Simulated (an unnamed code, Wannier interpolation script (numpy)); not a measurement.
# Berry curvature and Hall response of 1T TiBr2 monolayer

Wanted: a Wannier model of 1T TiBr2 monolayer with spin–orbit coupling, checked against the run, and its Hall response.

Main program and level: unnamed code; PBE, plane waves, spinors with spin–orbit coupling; Wannier interpolation.

This is a report of a sequence of runs, with most program output left out.

### Step 1. The starting structure

The cell holds 3 atoms: 1 Ti and 2 Br. Its edges and angles: a = 3.842 Å, b = 3.842 Å, c = 16.230 Å, α = 90.0°, β = 90.0°, γ = 120.0°. own sheet built from covalent radii, 13 A of vacuum; start for a relaxation. Vacuum lies along c.

 

### Step 2. Coarse relaxation

The built sheet is only a guess, so atoms and in-plane cell are relaxed first, cheaply: no spin–orbit coupling and a coarse mesh. The height of the cell is held.

input.yaml reads:

```yaml
crystal:
  lattice:
    - [3.8416, 0.0, 0.0]
    - [-1.9208, 3.326923, 0.0]
    - [0.0, 0.0, 16.23]
  atoms:
    - { symbol: Ti, position: [0.0, 0.0, 0.5], spin: 1.0 }
    - { symbol: Br, position: [0.33333333, 0.66666667, 0.5995455] }
    - { symbol: Br, position: [0.66666667, 0.33333333, 0.4004545] }
magnetization:
  spin_polarized: true
kpoints:
  mp_grid: { grid: [5, 5, 1] }
scf:
  occupations: { method: fermi_dirac, width: 0.05 }
  max_iter: 100
hamiltonian:
  xc: pbe
relax:
  adjacent_minimum: "off"
  f_tol: 0.05
  max_steps: 40
  cell: { fix: [c, alpha, beta] }
```

Started as:

```sh
$ dft run input.yaml --threads 4 --pin off --max-ram 10240MiB --backend cpu --events-out ev --progress --plain --runs-dir out
```

It took 6 s on 4 threads of Arm Neoverse V1, shared host; peak memory 0.47 GiB; 21 s of CPU time.

Step by step:

```tsv
step	energy less that of the first step (eV)	largest force component (eV/Å)	pressure (GPa)	volume (Å³)
1	0.0000	0.3698	-1.04	207.43
2	-0.0291	0.2814	0.30	201.83
3	-0.0460	0.0103	-0.12	199.51
4	-0.0483	0.0153	-0.06	196.59
5	-0.0485	0.0011	-0.01	195.96
6*	-0.0480	0.0010	0.00	195.96
```

Relaxation steps marked * repeat the geometry before them on a plane-wave basis chosen anew for their cell, so energy and pressure can jump there.

Forces are held to the 12 operations that the run works with; a distortion that breaks them can't arise in this run.

```tsv
cell as run	before	after	change
a (Å)	3.842	3.734	-2.8 %
b (Å)	3.842	3.734	-2.8 %
```

The atoms that moved most (Å, along periodic axes as changes of fractional coordinates times the final cell, across vacuum about the mean position):

```tsv
atom	dx	dy	dz	length
Br2	0.000	0.000	-0.016	0.016
Br3	0.000	0.000	0.016	0.016
```

The relaxed structure:

```
Ti Br
1.0
     3.73384    0.00000    0.00000
    -1.86692    3.23360    0.00000
     0.00000    0.00000   16.23000
Ti Br
1 2
Direct
  0.00000 0.00000 0.50000
  0.33333 0.66667 0.59856
  0.66667 0.33333 0.40144
```

### Step 3. Relaxation

A finer mesh and a tighter force limit carry the relaxation on; a new start also renews the basis for the changed cell.

input.yaml, the sections that differ from step 2:

```yaml
crystal:
  lattice:
    - [3.7338369689, 0.0, 0.0]
    - [-1.8669184844, 3.2335976686, 0.0]
    - [0.0, 0.0, 16.23]
  atoms:
    - { symbol: Ti, position: [0.0, 0.0, 0.5], spin: 1.0 }
    - { symbol: Br, position: [0.3333333333, 0.6666666667, 0.5985628053] }
    - { symbol: Br, position: [0.6666666667, 0.3333333333, 0.4014371947] }
kpoints:
  mp_grid: { grid: [7, 7, 1] }
relax:
  adjacent_minimum: "off"
  f_tol: 0.01
  max_steps: 60
  cell: { fix: [c, alpha, beta] }
# magnetization, scf, hamiltonian: as in step 2
```

Wall time 4.9 s (4 threads); peak memory 0.48 GiB.

Little changed from the start: no atom moved by 0.005 Å and no cell edge by 0.1 %.

The relaxations use PAW potentials, the runs below norm-conserving ones.

### Step 4. Self-consistent run

Without spin–orbit coupling the anomalous Hall conductivity of a collinear magnet vanishes, so the run uses two-component states. It also sets the energy scale for the windows of the Wannier step. With the coupling on, the direction of the moments lowers the symmetry and decides which components may be finite. A path through the zone is solved too, as a test for the model.

Starting order: parallel moments, majority spin along (0.00, 0.00, 1.00).

input.yaml reads:

```yaml
crystal:
  lattice:
    - [3.7363239978, 0.0, 0.0]
    - [-1.8681619989, 3.2357514989, 0.0]
    - [0.0, 0.0, 16.23]
  atoms:
    - { symbol: Ti, position: [0.0, 0.0, 0.5], spin: 1.0, spin_axis: [0.0, 0.0, 1.0] }
    - { symbol: Br, position: [0.3333333333, 0.6666666667, 0.5983357669] }
    - { symbol: Br, position: [0.6666666667, 0.3333333333, 0.4016642331] }
kpoints:
  mp_grid: { grid: [7, 7, 1] }
  band_path:
    path:
      - [0.0, 0.0, 0.0]
      - [0.5, 0.0, 0.0]
      - [0.3333333333, 0.3333333333, 0.0]
      - [0.0, 0.0, 0.0]
    npoints: 15
scf:
  occupations: { method: fermi_dirac, width: 0.05 }
  n_extra_bands: 12
  max_iter: 120
hamiltonian:
  xc: pbe
  pseudopotentials: { kind: nc_fr }
magnetization:
  noncollinear: true
  spin_orbit: true
basis:
  ecutwfc: 910.0
output:
  write_bands: true
  eigenvalues: true
checkpoint:
  write: ck
```

Wall time 57 s (4 threads); peak memory 1.8 GiB.

Numbers from this step:

```
Fermi energy  : 0.7234 eV
magnetization : 1.999 μB
```

Spin moment about the atom, smooth weight 0.5 Å wide by atom:

```tsv
atom	x (μB)	y (μB)	z (μB)	size
Ti1	0.00	0.00	1.41	1.41
Br2	0.00	0.00	0.03	0.03
Br3	0.00	0.00	0.03	0.03
```

The run ends ferromagnetic, in the typed pattern.

The cutoff lies under the one recommended for these potentials, to save time; total energies need not be converged at it.

### Step 5. Topological invariants

The run restarts from the converged density, follows the filled states over planes of the zone, and reads parities where the symmetry of the state allows it.

input.yaml, the sections that differ from step 4:

```yaml
kpoints:
  mp_grid: { grid: [7, 7, 1] }
checkpoint:
  read: ck
output:
  topological_invariants: true
# crystal, scf, hamiltonian, magnetization, basis: as in step 4
```

Elapsed: 58 s, on 4 threads; peak memory 1.8 GiB.

Planes of the zone:

```tsv
normal	place	result
b3	centre	bands touch or are unresolved
```

The lowest 26 bands and the next ones touch, or come too close for this mesh to tell, so no index of the whole zone is read.

### Step 6. Overlaps and projections

The dense sums are done on a tight-binding model made from this coarse mesh. The frozen window covers the Fermi energy, where the model has to be best; the outer window reaches high to give the trial orbitals states to project on.

Trial orbitals: Ti 4s, Ti 3d, Br 4s and Br 4p (28 spinor functions). The windows are counted from the Fermi energy of the run before: outer to 10.2 eV above it, frozen to 1.9 eV.

input.yaml: that of step 5 with these lines changed.

```diff
@@ -25,3 +25,12 @@
   read: ck
+  post_process_only: true
 output:
-  topological_invariants: true
+  wannier:
+    kmesh: [4, 4, 1]
+    projections:
+      - { species: Ti, l: s, shell: 4 }
+      - { species: Ti, l: d, shell: 3 }
+      - { species: Br, l: s, shell: 4 }
+      - { species: Br, l: p, shell: 4 }
+    seedname: w
+    disentanglement: { window: [-16.64, 10.87], frozen_window: [-16.64, 2.64] }
```

Wall time 85 s (4 threads); peak memory 2.2 GiB.

The run warns that some states missed the solver's threshold; the test on the path below shows whether that reached the model.

The run wrote the overlaps, projections and energies for the next step.

### Step 7. Interpolation on dense meshes

The Berry curvature peaks sharply where spin–orbit coupling splits states near the Fermi energy, so the sum is repeated on finer meshes, and a temperature smooths the occupation step.

A script picks the subspace from the projections, lowers the spread by a short descent, and takes spin and orbital operators from the orthonormalised projections. Pairs of states closer than 0.02 eV are damped in the spin and orbital sums (the key broadening serves the optics alone). Meshes are rounded to multiples of the Wannier mesh, and the results are averaged over the point group, which imposes its zeros and equalities. The tops of the windows are set anew from the energies on the Wannier mesh. The cell holds 16.2 Å along the normal, vacuum included. Logs give S/cm of that cell; tables and results give the sheet's conductance, and components with a current or field along the normal have no meaning. The axis is that of the majority spin, which the programs print as a positive magnetization.

berry.in reads:

```
seed = w
model = projections
fermi_energy = 0.72339
temperature = 300
threads = 4
electrons = 18
moments = 0.000 0.000 1.412  0.000 -0.000 0.029  0.000 0.000 0.029
meshes = 52 52 1  108 108 1  160 160 1
reduce_mesh = true
outer_window = -16.64 10.80
frozen_window = -16.64 2.89
subspace_iterations = 15
spread_steps = 150
start = atomic
broadening = 0.05
plane = -0.5 -0.5 -0.0  1 0 0  0 1 0
plane_points = 61
node_window = 0.2
node_mesh = 14
tight_binding_limit = true
bands_file = bands.tsv
path = 0 0 0  0.5 -0 -0  0.33333333 0.33333333 -0  0 0 0
check_window = 1.5
```

Started as:

```sh
$ python berry.py berry.in
```

Wall time 8.5 s (4 threads); peak memory 0.14 GiB.

The model follows the run's bands within 1.5 eV of the Fermi energy to 9.0 meV r.m.s. and 58 meV at worst, inside the 50 and 400 meV that were set as limits.

Wannier model against the run's bands. The electronic bands at the labelled points (eV, zero at the Fermi level of the self-consistent run; # counts the bands kept):

```tsv
point	#10	#11	#12	#13	#14	#15	#16	#17
Γ	-3.20	-3.18	-0.66	-0.66	-0.52	1.11	1.19	1.19
0.47 of the way	-3.81	-3.75	-0.92	-0.22	-0.10	0.75	1.06	1.31
M	-4.25	-4.19	-1.26	0.15	0.28	0.32	1.46	1.82
0.47 of the way	-4.57	-4.51	-0.85	0.09	0.20	0.75	1.33	1.75
K	-4.71	-4.62	-0.14	-0.14	-0.09	1.47	1.49	1.66
0.47 of the way	-4.12	-4.06	-0.57	-0.51	0.16	1.13	1.14	1.15
Γ	-3.20	-3.18	-0.66	-0.66	-0.52	1.11	1.19	1.19
```

The same for DFT:

```tsv
point	#10	#11	#12	#13	#14	#15	#16	#17
Γ	-3.20	-3.18	-0.66	-0.66	-0.52	1.11	1.19	1.19
M	-4.25	-4.19	-1.26	0.15	0.28	0.32	1.46	1.82
K	-4.70	-4.66	-0.16	-0.13	-0.09	1.46	1.48	1.63
Γ	-3.20	-3.18	-0.66	-0.66	-0.52	1.11	1.19	1.19
```

On the meshes from coarse to fine the Hall conductance at 300 K reads 0.497, 0.454 and 0.454 e²/h. The last step changes it by under 1 %, so at the Fermi energy the sum has settled for this model.

On the meshes from coarse to fine the spin Hall component z:xy at 300 K reads -0.226, -0.210 and -0.210 (hbar/e) e²/h. The last step changes it by under 1 %, so at the Fermi energy the sum has settled for this model.

T = 300 K, mesh [160, 160, 1]. Anomalous Hall conductivity, xy against shift of the Fermi energy, zero at the neutral filling:

```tsv
shift of the Fermi energy (eV)	anomalous Hall conductivity, xy (e²/h)
-1.50	0
-1.35	0
-1.20	0.001
-1.05	0.004
-0.95	0.005
-0.80	0.007
-0.65	-0.222
-0.50	0.061
-0.35	0.134
-0.20	0.214
-0.05	0.525
0.00	0.454
0.05	0.349
0.20	0.106
0.35	0
0.50	-0.002
0.65	-0.002
0.80	-0.003
0.95	-0.008
1.05	-0.288
1.20	0.125
1.35	0.771
1.50	-0.257
```

T = 300 K, mesh [160, 160, 1]. Table of spin Hall conductivity, z:xy by shift of the Fermi energy, zero at the neutral filling:

shift of the Fermi energy (eV), spin Hall conductivity, z:xy ((hbar/e) e²/h) and a bar from the least value:
```
    -1.50      0.003 ##############
    -1.40      0.003 ##############
    -1.30      0.002 ##############
    -1.20      0.002 ##############
    -1.10      0.000 #############
    -1.00      0.000 #############
    -0.90     -0.001 #############
    -0.80     -0.002 #############
    -0.65      0.024 ###############
    -0.55     -0.005 #############
    -0.45     -0.050 ###########
    -0.35     -0.066 ##########
    -0.25     -0.096 ########
    -0.15     -0.124 ######
    -0.05     -0.235 
     0.00     -0.210 #
     0.05     -0.167 ####
     0.15     -0.089 ########
     0.25     -0.021 ############
     0.35      0.002 ##############
     0.45      0.000 #############
     0.55     -0.002 #############
     0.65     -0.002 #############
     0.80     -0.003 #############
     0.90     -0.003 #############
     1.00      0.004 ##############
     1.10      0.053 ################
     1.20      0.069 #################
     1.30      0.289 ##############################
     1.40     -0.033 ############
     1.50      0.018 ##############
```

Sign(Ω) log10(1 + |Ω|/Å²), Ω along z of the filled states over k along [1.0, 0.0, 0.0] and k along [0.0, 1.0, 0.0].

Ten even steps from '_' (-1.28) to '@' (0.02), each cell a mean:
```
@@@@@@@@@@@@@@@@@@@@%%@@@@@@@@@@@@@@@@@@%%@@@@@@%%%%@@@@@@@@
@@@@@@@@@@@@@@@@@@@@@@@@@@@@@@@@@@@@@@@@%%##%%%%##**@@@@@@@@
@@@@@@@@@@@@@@@@@@@@@@@@@@@@@@@@@@@@@@@@@@**..++++..##%%@@@@
@@@@@@@@@@@@@@@@@@@@@@@@@@@@@@@@@@@@@@%%%%**::##@@##..++%%%%
@@@@@@@@@@%%##%%@@@@@@@@@@@@@@@@@@@@@@@@@@%%%%####@@++##%%@@
@@@@@@@@@@@@%%@@@@@@@@@@@@@@@@@@@@@@@@@@@@@@@@%%##__..**%%@@
@@@@@@@@@@@@@@@@@@@@@@@@@@@@@@@@@@@@@@@@@@@@@@@@%%++%%**%%@@
%%@@@@@@@@@@@@@@@@@@@@@@@@@@@@@@@@@@@@@@@@@@@@@@@@%%@@@@@@%%
@@@@@@@@@@@@@@@@@@@@@@@@@@@@@@@@@@@@@@@@@@@@@@@@@@@@@@@@@@@@
@@@@@@@@@@@@@@@@@@@@@@@@@@@@@@@@@@@@@@@@@@@@@@@@@@@@@@@@@@@@
@@@@@@@@@@%%%%@@@@@@@@@@@@@@@@@@@@@@@@@@@@@@@@%%@@@@@@@@@@@@
@@@@@@@@@@%%%%@@@@@@@@@@@@@@@@@@@@@@@@@@@@@@@@%%@@@@@@@@@@@@
@@@@@@@@@@@@@@@@@@@@@@@@@@@@@@@@@@@@@@@@@@@@@@@@@@@@@@@@@@@@
@@@@@@@@@@@@@@@@@@@@@@@@@@@@@@@@@@@@@@@@@@@@@@@@@@@@@@@@@@@@
%%@@@@@@%%@@@@@@@@@@@@@@@@@@@@@@@@@@@@@@@@@@@@@@@@@@@@@@@@%%
@@%%**%%++%%@@@@@@@@@@@@@@@@@@@@@@@@@@@@@@@@@@@@@@@@@@@@@@@@
@@%%##..__##%%@@@@@@@@@@@@@@@@@@@@@@@@@@@@@@@@%%@@@@@@@@@@@@
@@%%##++@@####%%%%@@@@@@@@@@%%%%%%@@@@@@@@@@%%%%%%@@@@@@@@@@
%%%%++..##@@##::++%%%%@@@@@@@@@@@@@@@@@@@@@@@@@@@@@@@@@@@@@@
@@@@%%##..++++..**@@@@@@@@@@@@@@@@@@@@@@@@@@@@@@@@@@@@@@@@@@
@@@@@@@@**##%%%%**%%@@@@@@@@@@@@@@@@@@@@@@@@@@@@@@@@@@@@@@@@
@@@@@@@@%%%%@@@@%%%%@@@@@@@@@@@@@@@@@@@@@@@@@@@@@@@@@@@@@@@@
```
Columns: k along [1.0, 0.0, 0.0] from -0.5 to 0.5; rows upwards: k along [0.0, 1.0, 0.0] from -0.5 to 0.5.

### Step 8. A check by hand

The log gives 108.4 S/cm for a cell 16.23 Å high. A sheet's conductance is that value times the height: 108.4 S/cm × 16.23×10⁻⁸ cm = 1.759×10⁻⁵ S. One quantum is e²/h = 3.874×10⁻⁵ S, so the sheet carries 0.454 e²/h, whatever the vacuum.

### Step 9. What came out

```json
{
  "state": "ferromagnetic",
  "anomalous Hall conductivity at 300 K, σ_xy": "0.454 e²/h",
  "anomalous Nernst conductivity at 300 K": "0.51 nA/K, in doubt",
  "spin Hall conductivity z:xy (spin:current,field) at 300 K": "-0.21 (hbar/e) e²/h",
  "Wannier functions": "28, miss along the path 9.0 meV r.m.s. near the Fermi energy"
}
```

**Reading.** At 300 K the intrinsic Hall conductivity of the sheet is 0.454 e²/h. The spin Hall conductivity z:xy is -0.21 (hbar/e) e²/h. Within ±1.0 eV this spin Hall component is largest in size, about -0.23, with the Fermi energy shifted by -0.05 eV, and it changes sign in that range; away from zero shift the mesh wasn't checked. In doubt: the Nernst value (not checked against a second model). A shift of the Fermi energy by ±0.1 eV moves the largest component between 0.26 and 0.525 e²/h, so doping, disorder or another functional can change it much. Leaving out the off-diagonal position elements (the tight-binding limit) moves the Hall vector by 0.10 %. The curvature is concentrated in small spots (up to 384 Å² on the map), which is why the sums need dense meshes. In the results only the spin Hall component with the spin along the moments is given; where spin–orbit splittings are small, it also hangs on the damping of close pairs (0.02 eV here). Only the intrinsic part is computed; wherever there are carriers, scattering adds side-jump and skew parts of either sign. The typed magnetic state was kept; it was not shown to be the lowest, and a real sample may order otherwise. Without a Hubbard U, semilocal functionals describe the d shells of such compounds poorly.

[Logs and program files are shortened in this print: banners, set-up blocks, solver, clock and traceback lines can be left out without a mark of their own.]

[Logs are printed without paths, hosts, clocks, repeated set-up lines and the standing remarks that a program may print on its own settings, such as how far it seeks lower states.]

[Hosts, paths, dates, database ids (printed as entryN), source tags and the programs' standing remarks are cut or masked in the printed files.]

[Where a cell is said to come from a database of computed structures, the database is the Materials Project.]

[Lattice constants of own cells that a recipe calls measured were typed without a cited source.]
